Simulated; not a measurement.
## Ti2CO2/Ti2CO2 (MXene multilayer): converging the G0W0 gap

Wanted: a G0W0 gap for Ti2CO2/Ti2CO2 (MXene multilayer) that is converged in bands and cutoff, or an estimate of the limit.

Method: G0W0 on PBE, plane waves, PAW; PAW set soft_1.

## 1. The structure

The cell holds 10 atoms: 2 C, 4 Ti and 4 O. Its edges and angles: a = 3.012 Å, b = 3.012 Å, c = 45.700 Å, α = 90.0°, β = 90.0°, γ = 120.0°. It derives from C1O2Ti2. Regions: layer 1 (Ti2CO2), 5 atoms (1 C, 2 Ti and 2 O); layer 2 (Ti2CO2), 5 atoms (1 C, 2 Ti and 2 O). Vacuum lies along c.

The structure was relaxed with PBE-D3(BJ). The runs that relaxed it are not among those shown. The Coulomb interaction is cut off across the vacuum.

## 2. 191 empty bands, screening to 38 eV

Now the one-shot GW correction: screening in the RPA, then the self-energy of the levels asked for. This step takes PAW set soft_1 files.

Input file input.yaml:

```yaml
crystal:
  lattice:
    - [3.0123399061, 0.0, 0.0]
    - [-1.506169953, 2.6087628835, 0.0]
    - [0.0, 0.0, 45.7]
  atoms:
    - { symbol: C, position: [0.0, 0.0, 0.4251044445] }
    - { symbol: Ti, position: [0.3333333333, 0.6666666667, 0.4535659011] }
    - { symbol: Ti, position: [0.6666666667, 0.3333333333, 0.3966586647] }
    - { symbol: O, position: [0.6666666667, 0.3333333333, 0.4733208238] }
    - { symbol: O, position: [0.3333333333, 0.6666666667, 0.3766776185] }
    - { symbol: C, position: [0.0, 0.0, 0.5748955555] }
    - { symbol: Ti, position: [0.3333333333, 0.6666666667, 0.6033413353] }
    - { symbol: Ti, position: [0.6666666667, 0.3333333333, 0.5464340989] }
    - { symbol: O, position: [0.6666666667, 0.3333333333, 0.6233223815] }
    - { symbol: O, position: [0.3333333333, 0.6666666667, 0.5266791762] }
  periodic: [true, true, false]
kpoints:
  mp_grid: { grid: [9, 9, 1] }
hamiltonian:
  xc: pbe
  pseudopotentials: { kind: paw, paw: { folder: soft_1 } }
scf:
  occupations: { method: fixed }
gw:
  n_empty_bands: 191
  ecut_chi: 38
  qp_bands: [v3, c3]
  qp_kpoints: band_edges
  screening: { model: contour_deformation }
```

The run is started by

```
dft run input.yaml --threads 3 --pin off --max-ram 92160MiB --backend cuda --events-out ev --progress --plain --runs-dir out --devices 1 --max-vram 13GiB
```

Numbers of over 12 decimals in the logs are rounded to 6 here.

The program printed:

```text
GPUs: using 1 of 1 available (devices: 1).
Engine: dft, x86_64-unknown-linux-gnu
Pseudopotentials: kind: paw
Pseudopotential: C, paw, valence charge 4, recommended cutoff 420 eV (normal), soft_1/C.paw
Pseudopotential: Ti, paw, valence charge 12, recommended cutoff 420 eV (normal), soft_1/Ti.paw
Pseudopotential: O, paw, valence charge 6, recommended cutoff 420 eV (normal), soft_1/O.paw
Functional definition: PBE
  parameter kappa = 0.804
  parameter beta = 0.066725
  exchange = pbe_x(kappa = kappa, mu = beta*pi^2/3)
  correlation = pbe_c(beta = beta)
device memory: the entry about to start is reckoned to put 4.5 GiB on a device that reports 42.9 GiB free (of which the cap on the GPU budget leaves the run 13.0 GiB)
GPU FFT provider: cuFFT
GPU libraries: cuBLAS 13.8.2, cuFFT 12.4.0, cuSOLVER 12.3.4
Crystal: 10 atoms, lattice volume = 359.133 Å³
Basis set: ecut = 420 eV, 6801 PW (Γ)
Bands: 50, of which v1, the nominal top of the filled ones, is band 40 counted from 1 (39 counted from 0)
Symmetry: 12 space group operations
Space group: P-3m1 (ITA 164), of the structure as read, at distance tolerance 7.1e-5 Å
k-points: 12 of 81
Non-local potential: C, projectors of the file, l = 0: 2, l = 1: 2, l = 2: 1
Non-local potential: Ti, projectors of the file, l = 0: 3, l = 1: 2, l = 2: 3, l = 3: 1
Non-local potential: O, projectors of the file, l = 0: 2, l = 1: 2, l = 2: 1
PAW form: soft (Blöchl's): semilocal exchange-correlation on the pseudo side does not see the compensation charge
PAW one-centre angular grid: C, 110 points (default); XC on 64 Gauss nodes
PAW one-centre angular grid: Ti, 590 points (default); XC on 64 Gauss nodes
PAW one-centre angular grid: O, 110 points (default); XC on 64 Gauss nodes
Initial density: superposition of atomic densities (neutral atoms: chi_scale 0, normalization atom)
Initial wavefunctions: pseudopotential atomic-orbital guess
GPU buffer pool allocated for 184320 grid points (all kernels)
GPU transforms: local potential and band sums: pruned to the plane-wave sphere, on 24×24×320
Functional: x = pbe(κ = 0.804, μ = 0.219515), c = pbe(β = 0.066725)
SCF iter   1: F=—  HF=-12795.099329 eV  |F-HF|=—  |Δ(HF+E_count)|=         —  Δρ=1.20e-1  dr2=6.15e1  ethr=3.10e-3  ⟨swp⟩=6.0  Hψ=2998  notcnv=0  defer=94
preconditioner: auto → Resta (q_TF=auto, 2.124 Å⁻¹)  ε∞=2.5  [insulator: Δε(μ)=2.786 eV  Ē_g=11.266 eV  n_scr=30 (ndim 8)  ℏωp=13.6 eV  f_vac=0.683  ε∞_Penn≈2.5  vacuum switching on, ρ_ref=9.2e-3 e/Å³]
SCF iter   2: F=—  HF=-12787.197177 eV  |F-HF|=—  |Δ(HF+E_count)|=    7.90e0  Δρ=1.15e-1  dr2=5.08e1  ethr=3.10e-3  ⟨swp⟩=5.4  Hψ=1981  notcnv=0  defer=91
SCF iter   3: F=—  HF=-12781.542233 eV  |F-HF|=—  |Δ(HF+E_count)|=    5.65e0  Δρ=3.10e-2  dr2=4.05e0  ethr=3.10e-3  ⟨swp⟩=4.4  Hψ=1764  notcnv=0  defer=93
SCF iter   4: F=—  HF=-12780.824930 eV  |F-HF|=—  |Δ(HF+E_count)|=   7.17e-1  Δρ=1.21e-2  dr2=4.73e-1  ethr=3.10e-3  ⟨swp⟩=3.1  Hψ=1130  notcnv=0  defer=89
SCF iter   5: F=—  HF=-12780.887868 eV  |F-HF|=—  |Δ(HF+E_count)|=   6.29e-2  Δρ=1.05e-2  dr2=1.19e0  ethr=5.92e-4  ⟨swp⟩=4.3  Hψ=1463  notcnv=0  defer=94  recentre
SCF iter   6: F=—  HF=-12780.816279 eV  |F-HF|=—  |Δ(HF+E_count)|=   7.16e-2  Δρ=6.61e-3  dr2=3.10e-1  ethr=5.92e-4  ⟨swp⟩=3.6  Hψ=1089  notcnv=0  defer=91
SCF iter   7: F=—  HF=-12780.787793 eV  |F-HF|=—  |Δ(HF+E_count)|=   2.85e-2  Δρ=2.86e-3  dr2=2.91e-2  ethr=3.88e-4  ⟨swp⟩=3.2  Hψ=827  notcnv=0  defer=94
SCF iter   8: F=—  HF=-12780.789920 eV  |F-HF|=—  |Δ(HF+E_count)|=   2.13e-3  Δρ=2.18e-3  dr2=2.27e-2  ethr=3.64e-5  ⟨swp⟩=3.2  Hψ=1300  notcnv=0  defer=96
SCF iter   9: F=—  HF=-12780.788421 eV  |F-HF|=—  |Δ(HF+E_count)|=   1.50e-3  Δρ=1.58e-3  dr2=1.25e-2  ethr=2.83e-5  ⟨swp⟩=2.8  Hψ=849  notcnv=0  defer=96
SCF iter  10: F=—  HF=-12780.787002 eV  |F-HF|=—  |Δ(HF+E_count)|=   1.42e-3  Δρ=9.40e-4  dr2=4.01e-3  ethr=1.56e-5  ⟨swp⟩=2.5  Hψ=775  notcnv=0  defer=96
SCF iter  11: F=—  HF=-12780.786489 eV  |F-HF|=—  |Δ(HF+E_count)|=   5.13e-4  Δρ=1.00e-4  dr2=5.07e-5  ethr=5.01e-6  ⟨swp⟩=3.7  Hψ=1289  notcnv=0  defer=96
SCF iter  12: F=—  HF=-12780.786490 eV  |F-HF|=—  |Δ(HF+E_count)|=   4.53e-7  Δρ=2.02e-5  dr2=7.94e-7  ethr=6.34e-8  ⟨swp⟩=3.5  Hψ=1244  notcnv=0  defer=96
SCF iter  13: F=—  HF=-12780.786489 eV  |F-HF|=—  |Δ(HF+E_count)|=   1.59e-7  Δρ=1.15e-5  dr2=6.05e-7  ethr=9.92e-10  ⟨swp⟩=3.6  Hψ=1376  notcnv=0  defer=96
SCF iter  14: F=-12780.786489 eV  HF=-12780.786489 eV  |F-HF|=2.03e-8  |Δ(HF+E_count)|=   7.97e-8  Δρ=2.20e-6  dr2=2.47e-8  ethr=1.25e-10  ⟨swp⟩=17.0  Hψ=3279  notcnv=0
SCF 1 converged in 14 iterations: F = -12780.786489 eV  dr2 = 2.47e-8
  greatest PAW one-centre occupation: 0.999 electrons in one spin orbital (limit 2), on the Ti atom at site 7 (counted from 0), in its partial waves of l = 0
device memory: the entry about to start is reckoned to put 5.5 GiB (of the 5.6 GiB reckoned in all, the device holds 0.1 GiB already) on a device that reports 45.0 GiB free (of which the cap on the GPU budget leaves the run 12.9 GiB)
NSCF: frozen V_eff on 12 k-points
the band table was solved once the SCF had ended and its energy, with any forces and stress, was formed, with the checks that follow a solve (3204 applications of the Hamiltonian). They found nothing against the state; the energy, forces and stress were not computed again (output.eigenvalues in the input reference)
device memory: the entry about to start is reckoned to put 4.8 GiB on a device that reports 43.1 GiB free (of which the cap on the GPU budget leaves the run 13.0 GiB)
NSCF: frozen V_eff on 12 k-points
G₀W₀ screening: q 1/12
[... further progress lines ...]
device memory: the entry about to start is reckoned to put 1.4 GiB on a device that reports 23.2 GiB free (of which the cap on the GPU budget leaves the run 13.0 GiB)
NSCF: frozen V_eff on 1 k-points
SCF converged after 14 iterations
Free energy (F): -12780.786489 eV
Harris-Foulkes:  -12780.786489 eV  (|F-HF|=2.03e-8)
Internal energy: -12780.786489 eV  (E = F + TS)
E sigma→0 (E₀):  -12780.786489 eV
Fermi energy:    -5.829189 eV
--- Per-component energies (eV) ---
  E_band       = -2074.218649
  E_kinetic    = 1966.756414
  E_local      = -525057.978236  (includes V_loc(G=0)·N_el)
  E_nonlocal   = 489.221119
  E_hartree    = 261234.579086
  E_xc         = -850.254268
  E_vxc        = -1070.249764  (∫ρ·V_xc dr)
  E_paw        = -5011.376592  (= ΣΔE_a)
  E_vpaw       = -871.124374  (= ΣTr[D̂ρ^β])
  E_aug_tail   = 0.002878  (compensation charges beyond the density's cutoff)
  E_ewald      = 254448.263109
  E_smearing   = -0.000000  (= −TS)
  E_closure    = -0.000000  (closes the sum)
  Σ components = -12780.786489   (vs F -12780.786489, Δ=0.00e0)
--- Band table (eV; the first three rows and the last of 12) ---
  k-point 0: bands = [... 36 lower, -5.8480, -5.8480, -5.8292, -5.8292, -5.1882, -5.1882, -5.1779, -5.1779, ... 6 higher]
  k-point 1: bands = [... 36 lower, -6.8850, -6.6480, -6.5297, -6.5059, -5.0549, -4.9989, -4.5960, -4.5659, ... 6 higher]
  k-point 2: bands = [... 36 lower, -7.1755, -7.1569, -7.1013, -7.0499, -5.2659, -5.1521, -4.4164, -4.3978, ... 6 higher]
  k-point 11: bands = [... 36 lower, -8.7589, -8.7589, -8.6277, -8.6277, -4.6628, -4.6578, -4.2253, -4.2253, ... 6 higher]
--- G₀W₀: contour deformation, 8 samples at zero and on the imaginary axis and 3 off it, 81 q-points, 191 empty bands' worth ---
  eigenvalues of the whole cell's RPA ε∞ on this k-mesh (on a slab, of 1 + 4πα/V) = 1.2352, 10.5091, 10.5091; static W/v taken at q = 0 is 0.251826
  gw.qp_kpoints: band_edges: 10 of 12 stored k-points solved, in 1 pass; an edge of the gap read off the rows below is read off those points alone
    valence top: of the k-points left out ik 9 came nearest to being solved in a further pass, in band 40 (counted from 1, as in the quasiparticle table): it holds the edge there only if its correction is more favourable than any solved in that band by at least 2.046 eV; those differ by 0.442 eV
    conduction bottom: of the k-points left out ik 9 came nearest to being solved in a further pass, in band 42 (counted from 1, as in the quasiparticle table): it holds the edge there only if its correction is more favourable than any solved in that band by at least 0.696 eV; those differ by 0.276 eV
  `?` marks the rows in doubt; gw_qp.tsv's column doubts and the gw_qp event give each row's grounds
    ik  band        ε_KS         Σx   Σc(E_QP)       V_xc       Z   E_QP_lin       E_QP  E_QP is
     0    38     -5.8480   -19.2871     1.5242   -18.4027  0.6846    -5.2314    -5.2082  root
     0    39     -5.8292   -19.3164     1.5275   -18.4306  0.6852    -5.2105    -5.1874  root
     0    40     -5.8292   -19.3164     1.5275   -18.4306  0.6852    -5.2105    -5.1874  root
     0    41     -5.1882   -13.9924    -5.5764   -21.1599  0.6576    -3.6089    -3.5970  root
     0    42     -5.1882   -13.9924    -5.5764   -21.1599  0.6576    -3.6089    -3.5970  root
     0    43     -5.1779   -14.0136    -5.5835   -21.1891  0.6570    -3.5972    -3.5860  root
     1    38     -6.6480   -20.8157     2.8331   -18.3538  0.6778    -6.2865    -6.2768  root
     1    39     -6.5297   -18.6573     0.9061   -18.5224  0.6754    -5.7908    -5.7585  root
     1    40     -6.5059   -18.6923     0.8979   -18.5697  0.6762    -5.7627    -5.7306  root
     1    41     -5.0549   -13.8587    -5.4881   -20.8354  0.6560    -3.5825    -3.5661  root
     1    42     -4.9989   -14.0283    -5.4454   -20.9534  0.6535    -3.5327    -3.5192  root
     1    43     -4.5960   -14.1122    -5.7186   -21.3402  0.6424    -3.0950    -3.0866  root
     2    38     -7.1569   -18.8144     1.4588   -18.0527  0.6692    -6.4897    -6.4598  root
     2    39     -7.1013   -20.8799     2.6754   -18.6548  0.6680    -6.6657    -6.6510  root
     2    40     -7.0499   -21.0355     2.7448   -18.7336  0.6701    -6.6212    -6.6070  root
     2    41     -5.2659   -14.0374    -4.9499   -20.3973  0.6619    -3.9025    -3.8559  root
     2    42     -5.1521   -14.3581    -4.9192   -20.6869  0.6561    -3.7896    -3.7425  root
     2    43     -4.4164   -13.7594    -6.6428   -22.0219  0.6373    -2.7571    -2.7967  root
     3    38     -7.5992   -20.7047     2.8175   -18.3388  0.6637    -7.1628    -7.1476  root
     3    39     -7.4235   -19.0135     1.9382   -17.6786  0.6692    -6.8439    -6.8201  root
     3    40     -7.4092   -19.0606     1.9462   -17.7163  0.6700    -6.8305    -6.8073  root
     3    41     -5.4653   -14.0035    -4.6150   -19.9580  0.6670    -4.1933    -4.1258  root
     3    42     -5.2815   -14.4403    -4.6260   -20.4113  0.6572    -4.0034    -3.9365  root
     3    43     -4.1213   -13.6832    -6.8646   -22.1510  0.6307    -2.4775    -2.5181  root
[...]
4    41     -5.6218   -13.9698    -4.3519   -19.7064  0.6702    -4.3976    -4.2371  root ?
[...]
8    42     -5.0853   -14.0960    -5.0181   -20.4982  0.6517    -3.7528    -3.7012  root
     8    43     -4.2917   -13.4323    -6.7561   -21.7616  0.6461    -2.6561    -2.7184  root
    10    38     -8.5612   -21.6381     3.5128   -18.5155  0.6407    -8.1847    -8.1710  root
    10    39     -8.3612   -21.1955     3.4158   -18.1166  0.6481    -8.0345    -8.0243  root
    10    40     -8.2180   -21.7746     3.5038   -18.6062  0.6565    -7.8916    -7.8825  root
    10    41     -4.8374   -13.4924    -5.9394   -20.9367  0.6494    -3.3368    -3.3325  root
    10    42     -4.7740   -13.6648    -5.9906   -21.1684  0.6446    -3.2637    -3.2611  root
    10    43     -4.2307   -13.3825    -6.8710   -21.8426  0.6351    -2.6004    -2.6416  root
```

Run time: 36 s. Hardware: 1 × NVIDIA H100 80GB HBM3 (shared by 6 runs) with 3 threads of AMD EPYC 7R13 (Zen 3), shared host; peak memory 1.6 GiB.

Numbers from this step:

```
bands summed                                 : 231
plane waves in the screening matrix          : 219
q-points in the mesh                         : 81
G0W0 gap on the mesh                         : 0.9503 eV
k of the valence top                         : 0, 0, 0
k of the conduction bottom                   : 0, 0.4444, 0
starting gap on the mesh                     : 0.2074 eV
Z at the valence top                         : 0.6852
Z at the conduction bottom                   : 0.6702
least direct G0W0 gap on the computed points : 1.590 eV
```

The gap on the mesh goes from 0.21 eV to 0.95 eV, a correction of +0.74 eV. The program marks an edge row as in doubt. Between the two edge states, bare exchange in place of the xc potential would open the gap by 6.62 eV, and correlation takes back 5.88 eV.

## 3. 477 empty bands, screening to 70 eV

Another rung: the empty bands reach about as high as the screening cutoff, so the two stay in balance.

Changes to input.yaml since step 2:

```diff
@@ -24,5 +24,6 @@
   occupations: { method: fixed }
+  convergence: { dr2_threshold: 1.0e-10 }
 gw:
-  n_empty_bands: 191
-  ecut_chi: 38
+  n_empty_bands: 477
+  ecut_chi: 70.0
   qp_bands: [v3, c3]
```

The program printed:

```text
GPUs: using 1 of 1 available (devices: 1).
[...]
GPU FFT provider: cuFFT
GPU libraries: cuBLAS 13.8.2, cuFFT 12.4.0, cuSOLVER 12.3.4
Crystal: 10 atoms, lattice volume = 359.133 Å³
Basis set: ecut = 420 eV, 6801 PW (Γ)
Bands: 50, of which v1, the nominal top of the filled ones, is band 40 counted from 1 (39 counted from 0)
Symmetry: 12 space group operations
[...]
k-points: 12 of 81
[...]
GPU buffer pool allocated for 184320 grid points (all kernels)
[...]
SCF iter   1: F=—  HF=-12795.099329 eV  |F-HF|=—  |Δ(HF+E_count)|=         —  Δρ=1.20e-1  dr2=6.15e1  ethr=3.10e-3  ⟨swp⟩=6.0  Hψ=2998  notcnv=0  defer=94
[...]
SCF iter  19: F=-12780.786489 eV  HF=-12780.786489 eV  |F-HF|=5.82e-11  |Δ(HF+E_count)|=  3.35e-10  Δρ=5.23e-8  dr2=8.17e-12  ethr=1.00e-12  ⟨swp⟩=3.0  Hψ=1204  notcnv=0
SCF 1 converged in 19 iterations: F = -12780.786489 eV  dr2 = 8.17e-12
[...]
NSCF: frozen V_eff on 12 k-points
[...]
G₀W₀ screening: q 1/12
[... further progress lines ...]
[...]
SCF converged after 19 iterations
Free energy (F): -12780.786489 eV
[...]
Internal energy: -12780.786489 eV  (E = F + TS)
E sigma→0 (E₀):  -12780.786489 eV
Fermi energy:    -5.829173 eV
[...]
--- Band table (eV; the first three rows and the last of 12) ---
  k-point 0: bands = [... 36 lower, -5.8480, -5.8480, -5.8292, -5.8292, -5.1881, -5.1881, -5.1779, -5.1779, ... 6 higher]
[...]
0    43     -5.1779   -14.0136    -5.9413   -21.1891  0.6494    -4.0322    -3.9438  root
     1    38     -6.6480   -20.8157     2.6422   -18.3539  0.6692    -6.4703    -6.4677  root
     1    39     -6.5297   -18.6574     0.5688   -18.5224  0.6677    -6.1081    -6.0959  root
[...]
2    41     -5.2659   -14.0375    -5.2292   -20.3973  0.6541    -4.2497    -4.1352  root ?
     2    42     -5.1520   -14.3582    -5.1908   -20.6869  0.6483    -4.1302    -4.0142  root ?
[...]
3    41     -5.4652   -14.0036    -4.8593   -19.9580  0.6594    -4.5076    -4.3701  root ?
     3    42     -5.2815   -14.4403    -4.8672   -20.4113  0.6494    -4.3104    -4.1776  root ?
[...]
4    41     -5.6218   -13.9698    -4.5918   -19.7064  0.6628    -4.6962    -4.4770  root ?
     4    42     -5.3963   -14.4499    -4.6858   -20.2234  0.6506    -4.4543    -4.3085  root ?
[...]
6    41     -5.1390   -13.7667    -5.6620   -20.5880  0.6496    -4.0818    -3.9797  root ?
     6    42     -5.0554   -13.9734    -5.7073   -20.8519  0.6447    -3.9846    -3.8841  root ?
[...]
7    41     -5.2183   -13.6974    -5.3209   -20.1278  0.6534    -4.2228    -4.1089  root ?
     7    42     -5.0636   -14.0424    -5.3862   -20.5569  0.6438    -4.0515    -3.9354  root ?
[...]
8    41     -5.2619   -13.7250    -5.2024   -20.0288  0.6551    -4.2806    -4.1605  root ?
     8    42     -5.0853   -14.0960    -5.2821   -20.4982  0.6441    -4.0859    -3.9653  root ?
[...]
10    40     -8.2179   -21.7747     3.3154   -18.6063  0.6485    -8.0728    -8.0710  root
    10    41     -4.8374   -13.4924    -6.2507   -20.9367  0.6417    -3.7292    -3.6438  root
    10    42     -4.7740   -13.6649    -6.3003   -21.1684  0.6375    -3.6540    -3.5707  root
    10    43     -4.2307   -13.3825    -7.2055   -21.8426  0.6283    -3.0415    -2.9761  root
```

Elapsed: 72 s, on 1 × NVIDIA H100 80GB HBM3 (shared by 6 runs) with 3 threads; peak memory 2.6 GiB; 2.2 min of CPU time.

This step gave:

- bands summed: 517
- plane waves in the screening matrix: 459
- q-points in the mesh: 81
- G0W0 gap on the mesh: 0.9990 eV
- k of the valence top: 0, 0, 0
- k of the conduction bottom: 0, 0.4444, 0
- starting gap on the mesh: 0.2074 eV
- Z at the valence top: 0.6765
- Z at the conduction bottom: 0.6628
- least direct G0W0 gap on the computed points: 1.521 eV

Against the run with 9×9×1 mesh, 191 empty bands, screening to 38 eV, PAW set soft_1 files, the gap moves by +0.05 eV.

## 4. Convergence and cost

Times are wall times on 1 × NVIDIA H100 80GB HBM3 (shared by 6 runs) with 3 threads of AMD EPYC 7R13 (Zen 3), shared host, good to a factor of about two.

```tsv
mesh	files	frequency	bands summed	cutoff (eV)	start (eV)	G0W0 (eV)	time	host memory (GiB)
9×9×1	PAW set soft_1	contour deformation	231	38	0.207	0.950	36 s	1.6
9×9×1	PAW set soft_1	contour deformation	517	70	0.207	0.999	72 s	2.6
```

How the two edges are built up, in eV (the quasiparticle level is the starting level plus Σx plus Σc less Vxc):

```tsv
run	edge	start	Σx	Σc	Vxc	Z	QP
231 bands	valence top	-5.83	-19.32	1.53	-18.43	0.69	-5.19
231 bands	conduction bottom	-5.62	-13.97	-4.35	-19.71	0.67	-4.24
517 bands	valence top	-5.83	-19.32	1.24	-18.43	0.68	-5.48
517 bands	conduction bottom	-5.62	-13.97	-4.59	-19.71	0.66	-4.48
```

## 5. What came out

| Property | Result |
| --- | --- |
| 231 bands, 38 eV | 0.950 eV |
| 517 bands, 70 eV | 0.999 eV |
| mesh and start | 9×9×1, PBE |

What this shows: From 231 to 517 bands the gap moves by +0.05 eV while the time grows 2.0-fold. Σc changes by −0.29 eV at the valence top and −0.24 eV at the conduction bottom, so the levels themselves move more than the gap between them. The mesh in the plane is coarse for a sheet; gap and any exciton binding can still move on denser ones. The program marks a band-edge row as in doubt, so the gap is less sure than its digits.

[Paths, hosts, dates, memory and timing lines, banners, echoed tables and standing remarks are left out of the program output.]

[Logs are printed without paths, hosts, clocks, repeated set-up lines and the standing remarks that a program may print on its own settings, such as how far it seeks lower states.]

[Runs of the session that timed out or met a known fault of the program may be left out.]

[Cells called generated may have been cut or substituted from an entry of the Crystallography Open Database or the Materials Project.]

[Hosts, paths, dates, database ids (printed as entryN), source tags and the programs' standing remarks are cut or masked in the printed files.]
